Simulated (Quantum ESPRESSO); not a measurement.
# Band extrema and thermoelectric coefficients of Si (3C polytype, cell built by hand), part 5 of 6

Aim: where do the bands of Si (3C polytype, cell built by hand) have their extrema, how heavy are electrons and holes, and what Seebeck coefficient follows?

Quantum ESPRESSO 7.5; DFT PBEsol, scalar-relativistic, plane waves, GBRV ultrasoft pseudopotentials.

So far. Step 4 (Ground state): At this level the gap is 0.48 eV on the k-mesh of the self-consistent run, which can miss the band edges. Step 6 (Bands along a path): On this path the gap is indirect, 0.47 eV, with the valence top at Γ and the conduction bottom between Γ and X. The least direct gap is 2.52 eV. The relaxed cell has a = 5.432 Å (conventional setting).

**9. Curvature at the band edges**

Central differences along 13 directions give the curvature at each extremum. Two step lengths are used, which the caption names.

bands.in

```
&control
  verbosity = 'high'
   calculation = 'bands'
   prefix = 'x'
   outdir = './tmp'
   pseudo_dir = './pseudo'
/
&system
  nbnd = 12
   ibrav = 0
   nat = 2
   ntyp = 1
   ecutwfc = 40.0
   ecutrho = 240.0
   occupations = 'fixed'
/
&electrons
  diago_full_acc = .true.
  diago_thr_init = 1.0d-9
   conv_thr = 1.0d-12
   mixing_beta = 0.7
   electron_maxstep = 100
/
ATOMIC_SPECIES
 Si     28.0850  Si.upf
CELL_PARAMETERS angstrom
     0.000000000    2.716060256    2.716060256
     2.716060256    0.000000000    2.716060256
     2.716060256    2.716060256    0.000000000
ATOMIC_POSITIONS crystal
 Si     0.750000000   0.750000000   0.750000000
 Si     0.500000000   0.500000000   0.500000000
K_POINTS crystal
 159
   0.000000000  0.422441545  0.422441545 1
   0.000000000  0.439732522  0.439732522 1
   0.017290977  0.422441545  0.439732522 1
   0.017290977  0.439732522  0.422441545 1
   0.012226567  0.434668112  0.446894679 1
  -0.012226567  0.434668112  0.422441545 1
   0.012226567  0.446894679  0.434668112 1
  -0.012226567  0.422441545  0.434668112 1
      [... 151 more points cut here ...]
```

Run with:

```sh
$ OMP_NUM_THREADS=1 mpirun -n 4 pw.x -nk 4 -in bands.in > bands.out
```

What it wrote:

```text
[banner, memory and clock lines left out]
Program PWSCF v.7.5

     Atomic positions and unit cell read from directory:
     ./tmp/x.save/

     Message from routine setup:
     using ibrav=0 with symmetry is DISCOURAGED, use correct ibrav instead

     G-vector sticks info

     bravais-lattice index     =            0
     lattice parameter (alat)  =       7.2586  a.u.
     unit-cell volume          =     270.4237 (a.u.)^3
     number of atoms/cell      =            2
     number of atomic types    =            1
     number of electrons       =         8.00
     number of Kohn-Sham states=           12
     kinetic-energy cutoff     =      40.0000  Ry
     charge density cutoff     =     240.0000  Ry
     Exchange-correlation= SLA  PW   PSX  PSC
                           (   1   4  10   8   0   0   0)

     celldm(1)=   7.258607  celldm(2)=   0.000000  celldm(3)=   0.000000
     celldm(4)=   0.000000  celldm(5)=   0.000000  celldm(6)=   0.000000

     crystal axes: (cart. coord. in units of alat)
               a(1) = (   0.000000   0.707107   0.707107 )
               a(2) = (   0.707107   0.000000   0.707107 )
               a(3) = (   0.707107   0.707107   0.000000 )

     reciprocal axes: (cart. coord. in units 2 pi/alat)
               b(1) = ( -0.707107  0.707107  0.707107 )
               b(2) = (  0.707107 -0.707107  0.707107 )
               b(3) = (  0.707107  0.707107 -0.707107 )

     PseudoPot. # 1 for Si read from file:
     ./pseudo/Si.upf
     Pseudo is Ultrasoft + core correction, Zval =  4.0
     Using radial grid of  899 points,  6 beta functions with:
                l(1) =   0
                l(2) =   0
                l(3) =   1
                l(4) =   1
                l(5) =   2
                l(6) =   2
     Q(r) pseudized with  8 coefficients,  rinner =    0.900   0.900   0.900
                                                       0.900   0.900

     atomic species   valence    mass     pseudopotential
     Si                4.00    28.08500     Si( 1.00)

     48 Sym. Ops., with inversion, found (24 have fractional translation)

   Cartesian axes

     site n.     atom                  positions (alat units)
         1        Si     tau(   1) = (   1.0606602   1.0606602   1.0606602  )
         2        Si     tau(   2) = (   0.7071068   0.7071068   0.7071068  )

   Crystallographic axes

     site n.     atom                  positions (cryst. coord.)
         1        Si     tau(   1) = (  0.7500000  0.7500000  0.7500000  )
         2        Si     tau(   2) = (  0.5000000  0.5000000  0.5000000  )

     number of k points=   159
                       cart. coord. in units 2pi/alat
        k(    1) = (   0.5974226  -0.0000000   0.0000000), wk =   0.0125786
        k(    2) = (   0.6218757  -0.0000000   0.0000000), wk =   0.0125786
        k(    3) = (   0.5974226   0.0244531  -0.0000000), wk =   0.0125786
        k(    4) = (   0.5974226  -0.0000000   0.0244531), wk =   0.0125786
        k(    5) = (   0.6147135   0.0172910  -0.0000000), wk =   0.0125786
        k(    6) = (   0.6147135  -0.0172910   0.0000000), wk =   0.0125786
        [...]

                       cryst. coord.
        k(    1) = (   0.0000000   0.4224415   0.4224415), wk =   0.0125786
        k(    2) = (   0.0000000   0.4397325   0.4397325), wk =   0.0125786
        k(    3) = (   0.0172910   0.4224415   0.4397325), wk =   0.0125786
        k(    4) = (   0.0172910   0.4397325   0.4224415), wk =   0.0125786
        k(    5) = (   0.0122266   0.4346681   0.4468947), wk =   0.0125786
        k(    6) = (  -0.0122266   0.4346681   0.4224415), wk =   0.0125786
        [...]

     Dense  grid:    16889 G-vectors     FFT dimensions: (  36,  36,  36)

     Smooth grid:     9305 G-vectors     FFT dimensions: (  32,  32,  32)

     Dynamical RAM for                 wfc:       0.21 MB

     Dynamical RAM for     wfc (w. buffer):       0.21 MB

     Dynamical RAM for           str. fact:       0.26 MB

     Dynamical RAM for           local pot:       0.00 MB

     Dynamical RAM for          nlocal pot:       0.63 MB

     Dynamical RAM for                qrad:       1.24 MB

     Dynamical RAM for          rho,v,vnew:       1.84 MB

     Dynamical RAM for           G-vectors:       1.04 MB

     Dynamical RAM for          h,s,v(r/c):       0.03 MB

     Dynamical RAM for          <psi|beta>:       0.01 MB

     Dynamical RAM for                 psi:       0.42 MB

     Dynamical RAM for                hpsi:       0.42 MB

     Dynamical RAM for                spsi:       0.42 MB

     Dynamical RAM for      wfcinit/wfcrot:       0.43 MB

     Dynamical RAM for           addusdens:      12.30 MB

     The potential is recalculated from file :
     ./tmp/x.save/charge-density

     Starting wfcs are    8 randomized atomic wfcs +    4 random wfcs

     Band Structure Calculation
     Davidson diagonalization with overlap

     Computing kpt #:     1  of    40 on this pool

     Computing kpt #:     2  of    40 on this pool

     Computing kpt #:     3  of    40 on this pool

     Computing kpt #:     4  of    40 on this pool

     Computing kpt #:     5  of    40 on this pool

     Computing kpt #:     6  of    40 on this pool

     Computing kpt #:     7  of    40 on this pool

     Computing kpt #:     8  of    40 on this pool

     Computing kpt #:     9  of    40 on this pool

     Computing kpt #:    10  of    40 on this pool

     Computing kpt #:    11  of    40 on this pool

     Computing kpt #:    12  of    40 on this pool

     Computing kpt #:    13  of    40 on this pool

     Computing kpt #:    14  of    40 on this pool

     Computing kpt #:    15  of    40 on this pool

     Computing kpt #:    16  of    40 on this pool

[...]
Computing kpt #:    33  of    40 on this pool

     Computing kpt #:    34  of    40 on this pool

     Computing kpt #:    35  of    40 on this pool

     Computing kpt #:    36  of    40 on this pool

     Computing kpt #:    37  of    40 on this pool

     Computing kpt #:    38  of    40 on this pool

     Computing kpt #:    39  of    40 on this pool

     Computing kpt #:    40  of    40 on this pool

     ethr =  1.00E-09,  avg # of iterations = 42.4

     End of band structure calculation

          k = 0.5974-0.0000 0.0000 (  1154 PWs)   bands (ev):

    -2.8230  -0.4276   3.3628   3.3628   6.6049   7.1604  15.0259  15.0259
    17.2697  17.7304  18.2569  18.2569

          k = 0.6219-0.0000 0.0000 (  1154 PWs)   bands (ev):

    -2.5824  -0.7175   3.3251   3.3251   6.6115   7.0406  15.3481  15.3481
    17.5540  17.9297  17.9297  18.0573

          k = 0.5974 0.0245-0.0000 (  1154 PWs)   bands (ev):

    -2.8196  -0.4287   3.3423   3.3519   6.6370   7.1871  14.9335  15.0258
    17.3105  17.7628  18.1210  18.2785

          k = 0.5974-0.0000 0.0245 (  1154 PWs)   bands (ev):

    -2.8196  -0.4287   3.3423   3.3519   6.6370   7.1871  14.9335  15.0258
    17.3105  17.7628  18.1210  18.2785

     [... levels at further points cut ...]
          k = 0.0106-0.0106-0.0106 (  1157 PWs)   bands (ev):

    -5.8400   6.1033   6.1342   6.1342   8.6676   8.6676   8.6700   9.4593
    13.8291  13.8291  13.8628  17.2279

     XML data file, pseudopotentials, collected wavefunctions
```

Elapsed: 8.2 s, on 4 MPI ranks of Intel Xeon at 2.70GHz, shared host; peak memory 0.08 GiB.

This step gave:

- gap: 0.4655 eV
- least direct gap at the extrema: 2.521 eV

Principal masses from central differences at 0.008 and 0.03 1/Å; none where several bands meet, where no mass tensor could be fitted or where the gap at the point is too small for a parabola; 0.04 and 0.08 1/Å away from Γ, extrapolated to zero step, since the plane-wave count jumps with k. Band extrema:

```
      band     point  k1      k2      k3  valleys in the zone  degeneracy  E - E_VBM (eV)  direct gap there (eV)  m1 (m_e)  m2 (m_e)  m3 (m_e)  DOS mass of one valley (m_e)  conductivity mass (m_e)  non-parabolicity (1/eV)
conduction  Γ-X 0.84   0  0.4224  0.4224                    6           1          0.4655                  3.242     0.189     0.189     0.941                         0.323                    0.258                        -
conduction         L   0       0     0.5                    4           1           1.462                  2.666     0.125     0.125      1.82                         0.306                    0.182                        -
   valence         Γ   0       0       0                    1           3               0                  2.521         -         -         -                             -                        -                        -
```

Cartesian directions of the cell. Directional masses, by row:

```
      band     point  branch from the edge  offset from the edge (eV)  m along 100 (m_e)  m along 010 (m_e)  m along 001 (m_e)  m along 110 (m_e)  m along 101 (m_e)  m along 011 (m_e)  m along 111 (m_e)
conduction  Γ-X 0.84                     1                          0              0.947              0.189              0.189              0.315              0.315              0.189              0.257
conduction         L                     1                          0              0.182              0.182              0.182              0.331              0.126              0.126               0.14
   valence         Γ                     1                          0               0.26               0.26               0.26                2.7                2.7                2.7              0.656
   valence         Γ                     2                          0               0.26               0.26               0.26               0.26               0.26               0.26              0.656
   valence         Γ                     3                          0              0.166              0.166              0.166              0.105              0.105              0.105             0.0936
```

Band alignment, in eV, zero at the valence-band maximum:

```
                     energy (eV)
conduction Γ-X 0.84         0.47
       conduction L         1.46
          valence Γ         0.00
          valence Γ         0.00
          valence Γ         0.00
```

The refined gap is 0.466 eV, 11 meV under the value on the ground-state mesh, which misses an extremum. The valence top is threefold here, which spin–orbit coupling would split.

(Continued in part 6 of 6.)

[Launcher and loader lines and one remark on files are left out of these logs.]

[Logs are printed without paths, hosts, clocks, repeated set-up lines and the standing remarks that a program may print on its own settings, such as how far it seeks lower states.]

[Hosts, paths, dates, database ids (printed as entryN), source tags and the programs' standing remarks are cut or masked in the printed files.]
